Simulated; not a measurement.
**Quasiparticle gap of Ge5H (hydrogen-terminated (111) film, 10 layers)**

How far does one-shot GW move the PBEsol gap of Ge5H (hydrogen-terminated (111) film, 10 layers)?

Calculated with an electronic-structure code; PBEsol, then G0W0 on it, plane waves, PAW.

This is a report of a sequence of runs, with most program output left out.

### 1. The structure

The cell holds 12 atoms: 10 Ge and 2 H. Cell: a = 4.001 Å, b = 4.001 Å, c = 61.200 Å, α = 90.0°, β = 90.0°, γ = 120.0°. It derives from Ge. Vacuum lies along c.

The start is a generated structure, not a measured one. The Coulomb interaction is cut off across the vacuum.

### 2. Relaxing the structure

Gaps follow bond lengths, so the structure is brought to rest first.

This step: DFT, PBEsol, plane waves, PAW; PAW set soft_1.

File input.yaml:

```yaml
crystal:
  lattice:
    - [4.000810168, 0.0, 0.0]
    - [-2.000405084, 3.4648032412, 0.0]
    - [0.0, 0.0, 61.2]
  atoms:
    - { symbol: Ge, position: [0.333333333, 0.666666667, 0.3865747282] }
    - { symbol: Ge, position: [0.0, 0.0, 0.399918878] }
    - { symbol: Ge, position: [0.0, 0.0, 0.4399513266] }
    - { symbol: Ge, position: [0.666666667, 0.333333333, 0.4532954764] }
    - { symbol: Ge, position: [0.666666667, 0.333333333, 0.4933279251] }
    - { symbol: Ge, position: [0.333333333, 0.666666667, 0.5066720749] }
    - { symbol: Ge, position: [0.333333333, 0.666666667, 0.5467045236] }
    - { symbol: Ge, position: [0.0, 0.0, 0.5600486734] }
    - { symbol: Ge, position: [0.0, 0.0, 0.600081122] }
    - { symbol: Ge, position: [0.666666667, 0.333333333, 0.6134252718] }
    - { symbol: H, position: [0.333333333, 0.666666667, 0.3612479311] }
    - { symbol: H, position: [0.666666667, 0.333333333, 0.6387520689] }
  periodic: [true, true, false]
kpoints:
  mp_grid: { grid: [6, 6, 1] }
hamiltonian:
  xc: pbesol
  pseudopotentials: { kind: paw, paw: { folder: soft_1 }, xc_functional: pbe }
scf:
  occupations: { method: fermi_dirac, width: 0.02 }
relax:
  f_tol: 0.02
  max_steps: 100
```

Command:

```bash
dft run input.yaml --threads 3 --pin off --max-ram 92160MiB --backend cuda --events-out ev --progress --plain --runs-dir out --devices 1 --max-vram 13GiB
```

Run time: 22 s. Hardware: 1 × NVIDIA H100 80GB HBM3 (shared by 6 runs) with 3 threads of AMD EPYC 7R13 (Zen 3), shared host; peak memory 1.1 GiB; 32 s of CPU time.

Relaxation path:

```
step  energy less that of the first step (eV)  largest force component (eV/Å)
   1                                   0.0000                          0.2693
   2                                  -0.0064                          0.0982
   3                                  -0.0087                          0.0042
   4                                  -0.0087                          0.0042
```

Forces are held to the 12 operations that the run works with; a distortion that breaks them can't arise in this run.

The atoms that moved most (Å):

```
atom     dx     dy      dz  length
Ge10  0.000  0.000  -0.036   0.036
 Ge1  0.000  0.000   0.036   0.036
 H11  0.000  0.000   0.033   0.033
 H12  0.000  0.000  -0.033   0.033
```

### 3. Bands along the symmetry lines

Levels along a band path, at the cheap level, show where the edges lie and whether the meshes to come will hold them.

The cell differs from the one that the last finished run ended in (c 61.200 → 57.000 Å).

File input.yaml:

```yaml
crystal:
  lattice:
    - [4.000810168, 0.0, 0.0]
    - [-2.000405084, 3.4648032412, 0.0]
    - [0.0, 0.0, 57.0]
  atoms:
    - { symbol: Ge, position: [0.3333333333, 0.6666666667, 0.3788484004] }
    - { symbol: Ge, position: [0.0, 0.0, 0.3925667021] }
    - { symbol: Ge, position: [0.0, 0.0, 0.4354536141] }
    - { symbol: Ge, position: [0.6666666667, 0.3333333333, 0.4498048235] }
    - { symbol: Ge, position: [0.6666666667, 0.3333333333, 0.4928244269] }
    - { symbol: Ge, position: [0.3333333333, 0.6666666667, 0.5071755731] }
    - { symbol: Ge, position: [0.3333333333, 0.6666666667, 0.5501951765] }
    - { symbol: Ge, position: [0.0, 0.0, 0.5645463859] }
    - { symbol: Ge, position: [0.0, 0.0, 0.6074332979] }
    - { symbol: Ge, position: [0.6666666667, 0.3333333333, 0.6211515996] }
    - { symbol: H, position: [0.3333333333, 0.6666666667, 0.3516051831] }
    - { symbol: H, position: [0.6666666667, 0.3333333333, 0.6483948169] }
  periodic: [true, true, false]
kpoints:
  mp_grid: { grid: [6, 6, 1] }
  band_path:
    path:
      - [0, 0, 0]
      - [0.5, 0, 0]
      - [0.3333333333333, 0.3333333333333, 0]
      - [0, 0, 0]
    npoints: 10
hamiltonian:
  xc: pbesol
  pseudopotentials: { kind: paw, paw: { folder: soft_1 }, xc_functional: pbe }
scf:
  occupations: { method: fermi_dirac, width: 0.02 }
  n_extra_bands: 8
output:
  eigenvalues: true
  forces: true
  stress: true
  write_density: true
  write_potential: true
  elf: true
  volumetric_format: npy
```

Wall time 15 s (1 × NVIDIA H100 80GB HBM3 (shared by 6 runs) with 3 threads); peak memory 1.3 GiB; 15 s of CPU time.

Numbers from this step:

* filled bands: 71
* gap: 0.2996 eV
* valence top at: Γ
* conduction bottom at: Γ
* least direct gap: 0.2996 eV
* cell height: 57 Å
* thickness between outer atoms: 16.92 Å
* ionisation potential (top face): 4.278 eV
* electron affinity (top face): 3.979 eV

The gap is direct, at Γ.

Electronic bands along the path, in eV, zero at the top of the highest nominally filled band:

```
  point  band 68  band 69  band 70  band 71  band 72  band 73  band 74  band 75
      Γ    -0.33    -0.33     0.00     0.00     0.30     0.46     0.57     0.77
halfway    -1.63    -1.19    -1.17    -0.82     1.16     1.28     1.51     1.73
      M    -2.25    -1.80    -1.76    -1.42     0.73     0.87     1.08     1.26
halfway    -2.88    -2.66    -2.14    -1.80     1.42     1.89     2.33     2.47
      K    -2.65    -2.44    -2.44    -2.35     1.92     1.92     1.96     2.93
halfway    -2.09    -2.06    -1.88    -0.96     2.08     2.13     2.46     2.91
      Γ    -0.33    -0.33     0.00     0.00     0.30     0.46     0.57     0.77
```

Electrostatic potential energy in the ca plane at fractional y = 0.333, with atoms of Ge and H within 0.2 Å of it. With pseudopotentials it is smooth inside the atoms' cores, unlike the true potential.

Values in eV, 6 rows by 16 columns, each cell a mean:
```
  0   0   0   0   0   0   0  -1  -2  -3  -2  -3 -13 -12  -7 -16
  0   0   0   0   0   0   0   0  -1  -1  -1  -4 -23 -22 -17 -24
  0   0   0   0   0   0   0   0  -1  -1  -1  -4 -23 -21 -15 -25
  0   0   0   0   0   0   0  -1  -3  -3  -2  -3  -9  -7  -5 -11
  0   0   0   0   0   0   0  -1  -5  -8  -3  -4  -5  -2  -1  -4
  0   0   0   0   0   0   0  -1  -5  -7  -3  -4  -5  -2  -2  -4
```
Columns run along c (16.0 Å, from fractional 0.22 to 0.51 of the cell; values clipped at the 3rd and 97th percentile), rows up along a (4.0 Å). Atoms in or near the plane, at fractional coordinates: Ge at (0.45, 0.67), Ge at (0.49, 0.67).

ELF in the ca plane at fractional y = 0.333, with atoms of Ge and H within 0.2 Å of it. It is the smooth field of the valence electrons, not physical close to the nuclei.

Values in units of 1e-1, 6 rows by 16 columns, each cell a mean:
```
 5.3  3.6  1.0  3.0  2.4  1.0  4.9  4.8  5.5  8.5  5.2  0.4  0.0  0.0  0.0  0.0
 3.2  3.1  0.2  0.4  0.3  0.5  4.0  2.5  7.5 10.0  8.8  1.5  0.0  0.0  0.0  0.0
 3.2  3.2  0.3  0.8  0.6  0.6  4.2  2.6  7.3  9.9  8.3  1.2  0.0  0.0  0.0  0.0
 5.9  3.8  1.5  4.2  3.5  1.4  5.1  5.4  4.2  6.5  3.2  0.2  0.0  0.0  0.0  0.0
 4.8  3.8  3.4  6.8  6.0  3.1  4.2  4.5  0.9  0.2  0.0  0.0  0.0  0.0  0.0  0.0
 5.4  3.8  3.0  6.5  5.7  2.7  4.5  5.0  1.3  0.9  0.2  0.0  0.0  0.0  0.0  0.0
```
Columns run along c (16.0 Å, from fractional 0.49 to 0.78 of the cell), rows up along a (4.0 Å). Atoms in or near the plane, at fractional coordinates: Ge at (0.62, 0.67), H at (0.65, 0.67).

### 4. The quasiparticle correction

Now the one-shot GW correction: screening in the RPA, then the self-energy of the levels asked for. This step takes PAW set soft_1 files.

This step: G0W0 on PBEsol, plane waves, PAW; PAW set soft_1.

input.yaml, the sections that differ from step 3:

```yaml
kpoints:
  mp_grid: { grid: [6, 6, 1] }
scf:
  occupations: { method: fixed }
  convergence: { dr2_threshold: 1.0e-10 }
gw:
  n_empty_bands: 1165
  ecut_chi: 75.0
  qp_bands: [v4, c4]
  qp_kpoints: band_edges
  screening: { model: contour_deformation }
# crystal, hamiltonian: as in step 3
# output: removed
```

The job ended after 3 min (1 × NVIDIA H100 80GB HBM3 (shared by 6 runs) with 3 threads; peak memory 5.6 GiB; 4.5 min of CPU time).

This step gave:

| Quantity | Value |
| --- | --- |
| bands summed | 1236 |
| plane waves in the screening matrix | 1143 |
| q-points in the mesh | 36 |
| G0W0 gap on the mesh | 0.8535 eV |
| k of the valence top | 0, 0, 0 |
| k of the conduction bottom | 0, 0, 0 |
| starting gap on the mesh | 0.2996 eV |
| Z at the valence top | 0.7173 |
| Z at the conduction bottom | 0.7214 |
| least direct G0W0 gap on the computed points | 0.8535 eV |

The gap on the mesh goes from 0.30 eV to 0.85 eV, a correction of +0.55 eV. Between the two edge states, bare exchange in place of the xc potential would open the gap by 4.67 eV, and correlation takes back 4.12 eV.

Limits: finite bands, cutoff and mesh; coarse mesh for a sheet; no spin-orbit coupling. v1 is the top filled band, c1 the lowest empty one. Levels before and after the correction, in eV, zero at the valence-band top of each column:

```
           conduction bottom  valence top
Kohn-Sham               0.30         0.00
     G0W0               0.85         0.00
```

```
             level  occupation  energy (eV)
Kohn-Sham  Γ v4-v3           2       -0.329
Kohn-Sham  Γ v2-v1           2        0.000
Kohn-Sham     Γ c1           0        0.300
Kohn-Sham     Γ c2           0        0.460
Kohn-Sham     Γ c3           0        0.572
Kohn-Sham     Γ c4           0        0.767
     G0W0  Γ v4-v3           2       -0.353
     G0W0  Γ v2-v1           2        0.000
     G0W0     Γ c1           0        0.853
     G0W0     Γ c2           0        1.021
     G0W0     Γ c3           0        1.238
     G0W0     Γ c4           0        1.352
```

The parts of the quasiparticle energy at the two band edges (eV; QP = start + Σx + Σc − Vxc):

```
 run               edge  start      Σx     Σc     Vxc     Z     QP
G0W0        valence top  -4.28  -15.29   0.71  -14.38  0.72  -4.48
G0W0  conduction bottom  -3.98  -10.22  -3.41  -13.98  0.72  -3.62
```

### 5. What spin-orbit coupling does to the gap

The many-body steps leave out spin-orbit coupling, so its effect is taken from a two-component run, with twice the bands.

This step: DFT, PBEsol with spin-orbit coupling, plane waves, PAW; PAW set soft_1.

input.yaml, as its differences from that of step 4:

```diff
@@ -21,13 +21,17 @@
   mp_grid: { grid: [6, 6, 1] }
+  band_path:
+    path: [[0.0, 0.0, 0.0], [0.5, 0.0, 0.0], [0.3333333333, 0.3333333333, 0.0]]
+    npoints: 1
 hamiltonian:
   xc: pbesol
-  pseudopotentials: { kind: paw, paw: { folder: soft_1 }, xc_functional: pbe }
+  pseudopotentials: { kind: paw_fr, paw: { folder: soft_1 }, xc_functional: pbe }
 scf:
-  occupations: { method: fixed }
-  convergence: { dr2_threshold: 1.0e-10 }
-gw:
-  n_empty_bands: 1165
-  ecut_chi: 75.0
-  qp_bands: [v4, c4]
-  qp_kpoints: band_edges
-  screening: { model: contour_deformation }
+  occupations: { method: fermi_dirac, width: 0.02 }
+  n_extra_bands: 16
+magnetization:
+  noncollinear: true
+  spin_orbit: true
+output:
+  eigenvalues: true
+  forces: true
+  stress: true
```

The job ended after 14 s (1 × NVIDIA H100 80GB HBM3 (shared by 6 runs) with 3 threads; peak memory 1.4 GiB).

This step gave:

* gap: 0.2033 eV
* valence top at: Γ
* conduction bottom at: Γ
* least direct gap: 0.2033 eV
* cell height: 57 Å
* thickness between outer atoms: 16.92 Å
* ionisation potential (top face): 4.180 eV
* electron affinity (top face): 3.977 eV

The gap stands −0.10 eV against PBEsol.

With spin-orbit coupling the PBEsol gap goes from 0.300 eV to 0.203 eV, a change of −0.096 eV, read at the same corners and edge points and on the mesh. Added to the G0W0 gap, 0.853 eV, it gives 0.757 eV.

### 6. Summary of results

```yaml
pbesol_gap: 0.30 eV, direct
g0w0_gap_on_the_mesh: 0.85 eV, from k = Γ to k = Γ
with_the_spin_orbit_change: 0.76 eV
gw_settings: 6×6×1 mesh, 1165 empty bands, screening to 75 eV, PAW set soft_1 files
known_limits: not at the basis limit; coarse mesh for a sheet
```

G0W0 changes the gap by +0.55 eV, from 0.30 eV to 0.85 eV on the mesh: the valence edge shifts by −0.20 eV and the conduction edge by +0.35 eV on the run's own scale; in a sheet such absolute shifts are far from their band limit. Z is 0.72 and 0.72 at the edges, as usual for well-defined quasiparticles. The GW step took 3 min, about 12 times the 15 s of the PBEsol step. Bands and cutoff are finite, so the gap is not at the basis limit. The miss can reach some tenths of an eV and take either sign; the mesh is an error of its own. In a film the band edges may be surface states, so its gap need not approach the bulk's. At these cutoffs the gaps of films stand short of the band limit, often by tenths of an eV, while the trend with thickness is less touched. The mesh in the plane is coarse for a sheet; gap and any exciton binding can still move on denser ones.

[Paths, hosts, dates, memory and timing lines, banners, echoed tables and standing remarks are left out of the program output.]

[Logs are printed without paths, hosts, clocks, repeated set-up lines and the standing remarks that a program may print on its own settings, such as how far it seeks lower states.]

[Runs of the session that timed out or met a known fault of the program may be left out.]

[Cells called generated may have been cut or substituted from an entry of the Crystallography Open Database or the Materials Project.]

[Hosts, paths, dates, database ids (printed as entryN), source tags and the programs' standing remarks are cut or masked in the printed files.]
